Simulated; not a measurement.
# What other settings do to the phonons of (GaAs)3(CdS)1 [001] superlattice, started as zinc blende

Which inputs matter for the phonons of (GaAs)3(CdS)1 [001] superlattice, started as zinc blende, and which break the run?

Main program and level: unnamed code; DFT PBE, scalar-relativistic, plane waves, PAW.

Most raw output is cut from this account.

The structure was built from a prototype and need not be the compound's stable phase.

## 1. The structure

The structure is orthorhombic, space group Pmm2 (No. 25). Conventional cell: a = 4.071 Å, b = 4.111 Å, c = 11.686 Å, α = 90.00°, β = 90.00°, γ = 90.00°. As has 4 Ga at 2.46 to 2.51 Å nearest. As has 4 Ga at 2.48 to 2.52 Å nearest. As has 2 Ga at 2.46 Å and 2 Cd at 2.59 Å nearest. Nearest to Cd lie 2 As at 2.59 Å and 2 S at 2.66 Å. Nearest to Ga lie 2 S at 2.44 Å and 2 As at 2.46 Å. Nearest to Ga lie 4 As at 2.48 to 2.51 Å. Farther neighbours and most contacts between anions are not listed.

## 2. Linear response at the zone centre

The cell comes from relaxations at this level that are not shown. The zone centre is the only wavevector solved here; it holds the modes that light can see, as far as symmetry allows. No field response is asked, since the mesh shows no gap.

Contents of input.yaml:

```yaml
crystal:
  lattice:
    - [2.8789393319, 2.8789393319, 0.0]
    - [-2.9070277047, 2.9070277047, 0.0]
    - [0.0, 0.0, 11.6863068927]
  atoms:
    - { symbol: As, position: [0.5, 1.0, 0.1254372556] }
    - { symbol: As, position: [1.0, 0.5, 0.3697958665] }
    - { symbol: As, position: [0.5, 1.0, 0.6126792752] }
    - { symbol: Cd, position: [0.5, 0.5, 0.7474504788] }
    - { symbol: Ga, position: [0.0, 0.0, 0.0067761737] }
    - { symbol: Ga, position: [0.5, 0.5, 0.2493004717] }
    - { symbol: Ga, position: [0.0, 0.0, 0.4944401933] }
    - { symbol: S, position: [1.0, 0.5, 0.8941202852] }
kpoints:
  mp_grid: { grid: [12, 12, 4] }
hamiltonian:
  xc: pbe
scf:
  occupations: { method: methfessel_paxton, width: 0.2 }
output:
  eigenvalues: true
phonons:
  method: dfpt
```

The run is started by

```console
$ dft run input.yaml --threads 8 --pin off --max-ram 14336MiB --backend cpu --events-out ev --progress --plain --runs-dir out
```

Elapsed: 12 min, on 8 threads of Arm Neoverse V2, shared host; peak memory 8.3 GiB; 1.5 h of CPU time.

Numbers from this step:

```yaml
volume_per_atom: 24.45 Å³
gap_on_the_k_mesh: 0 eV
sum_rule_residual_before_enforcement: 3.51e-5 eV/Å²
point_group: mm2
highest_optical_mode_at_the_zone_centre_no_lo_to_term: 281.3 cm⁻¹
lowest_optical_zone_centre_mode: 43.36 cm⁻¹
```

Patterns of degenerate modes are one choice out of their space. Modes at Γ, with each element's share of the kinetic energy:

| mode | frequency (cm⁻¹) | symmetry | As % | Cd % | Ga % | S % |
| --- | --- | --- | --- | --- | --- | --- |
| 1 | 0.0 | acoustic | 39 | 19 | 36 | 6 |
| 2 | 0.0 | acoustic | 39 | 19 | 36 | 6 |
| 3 | 0.0 | acoustic | 39 | 19 | 36 | 6 |
| 4 | 43.4 | B2 | 33 | 46 | 19 | 2 |
| 5 | 47.2 | B1 | 14 | 66 | 15 | 5 |
| 6 | 60.6 | B1 | 45 | 6 | 49 | 0 |
| 7 | 61.3 | B2 | 34 | 1 | 61 | 4 |
| 8 | 72.2 | B1 | 44 | 0 | 56 | 0 |
| 9 | 74.3 | B2 | 16 | 0 | 75 | 9 |
| 10 | 102.6 | A1 | 35 | 42 | 23 | 0 |
| 11 | 120.9 | A1 | 33 | 13 | 44 | 10 |
| 12 | 179.1 | A1 | 33 | 23 | 40 | 5 |
| 13 | 190.8 | B1 | 3 | 9 | 1 | 88 |
| 14 | 208.1 | B2 | 64 | 30 | 3 | 3 |
| 15 | 211.1 | B2 | 23 | 3 | 32 | 42 |
| 16 | 216.1 | A1 | 69 | 0 | 17 | 15 |
| 17 | 220.3 | B2 | 49 | 1 | 41 | 9 |
| 18 | 238.0 | B2 | 42 | 0 | 33 | 25 |
| 19 | 243.4 | A1 | 37 | 2 | 52 | 9 |
| 20 | 245.5 | B1 | 54 | 0 | 45 | 1 |
| 21 | 248.6 | A1 | 46 | 0 | 53 | 0 |
| 22 | 249.2 | B1 | 51 | 0 | 48 | 1 |
| 23 | 260.8 | B1 | 50 | 0 | 49 | 1 |
| 24 | 281.3 | A1 | 8 | 1 | 35 | 56 |

Displacements in mode 4 (43.4 cm⁻¹), the largest set to 1:
```
As1 -0.50  0.50  0.00
As2 -0.38  0.38  0.00
As3  0.83 -0.83  0.00
Cd4  1.00 -1.00  0.00
Ga5 -0.55  0.55  0.00
Ga6 -0.50  0.50  0.00
Ga7 -0.33  0.33  0.00
S8  -0.40  0.40  0.00
```

Displacements in mode 13 (190.8 cm⁻¹), the largest set to 1:
```
As1 -0.11 -0.11  0.00
As2 -0.02 -0.02  0.00
As3  0.03  0.03  0.00
Cd4 -0.17 -0.17  0.00
Ga5 -0.02 -0.02  0.00
Ga6  0.00  0.00  0.00
Ga7 -0.07 -0.07  0.00
S8   1.00  1.00  0.00
```

Before it was imposed, the acoustic sum rule was missed by 3.5e-5 eV/Å². Small misses are needed for a sound result but don't prove that mesh and cutoff are converged. The lowest optical mode is real, 43.4 cm⁻¹.

## 3. Test: a supercell key

The change under test: a supercell key. Against the base run the input also has a cap on SCF iterations.

input.yaml: that of step 2 with these lines changed.

```diff
@@ -20,2 +20,3 @@
   occupations: { method: methfessel_paxton, width: 0.2 }
+  max_iter: 50
 output:
@@ -24 +25,2 @@
   method: dfpt
+  supercell: [2, 2, 2]
```

The job ended after 0.02 s (8 threads; peak memory 0.031 GiB).

The input was rejected at the start.

The program's message: “Error: invalid value for `phonons.supercell`: set with method: dfpt — a finite-displacement knob: the key is read under method: fd alone, which displaces atoms in that supercell; dfpt displaces nothin …”

The fault put into the input: a supercell asked of linear response.

## 4. Test: symmetry off

The change under test: symmetry off. The result should not change, only the cost.

input.yaml: that of step 3 with these lines changed.

```diff
@@ -14,2 +14,3 @@
     - { symbol: S, position: [1.0, 0.5, 0.8941202852] }
+  symmetry: { detect: false }
 kpoints:
@@ -20,3 +21,2 @@
   occupations: { method: methfessel_paxton, width: 0.2 }
-  max_iter: 50
 output:
@@ -25,2 +25 @@
   method: dfpt
-  supercell: [2, 2, 2]
```

Run time: 25 min. Hardware: 8 threads; peak memory 9.5 GiB.

The run was cut off at the time limit after its SCF cycle had converged; no result of it is taken.

The program's message: “Warning: RAYON”

## 5. Outcome

| Item | Value |
| --- | --- |
| highest optical mode at the zone centre (no LO-TO term), base | 281 cm⁻¹ |
| lowest optical zone-centre mode, base | 43.4 cm⁻¹ |

In words: With a supercell key the run was refused at the start: a supercell asked of linear response. With symmetry off the run was stopped at its time limit after 1490 s, which says nothing on the setting. With no gap, or one that is small against the smearing, the frequencies hang on the k mesh and the smearing, most of all near Kohn anomalies. A semilocal functional can close a gap that the real compound would have, so the metallic treatment may be an artefact of the level. The starting cell was built on a prototype and not taken from a measurement, so the phase need not exist. These are harmonic frequencies at zero temperature: anharmonic shifts, linewidths and thermal expansion are left out.

[Logs are printed without paths, hosts, clocks, repeated set-up lines and the standing remarks that a program may print on its own settings, such as how far it seeks lower states.]

[Hosts, paths, dates, database ids (printed as entryN), source tags and the programs' standing remarks are cut or masked in the printed files.]
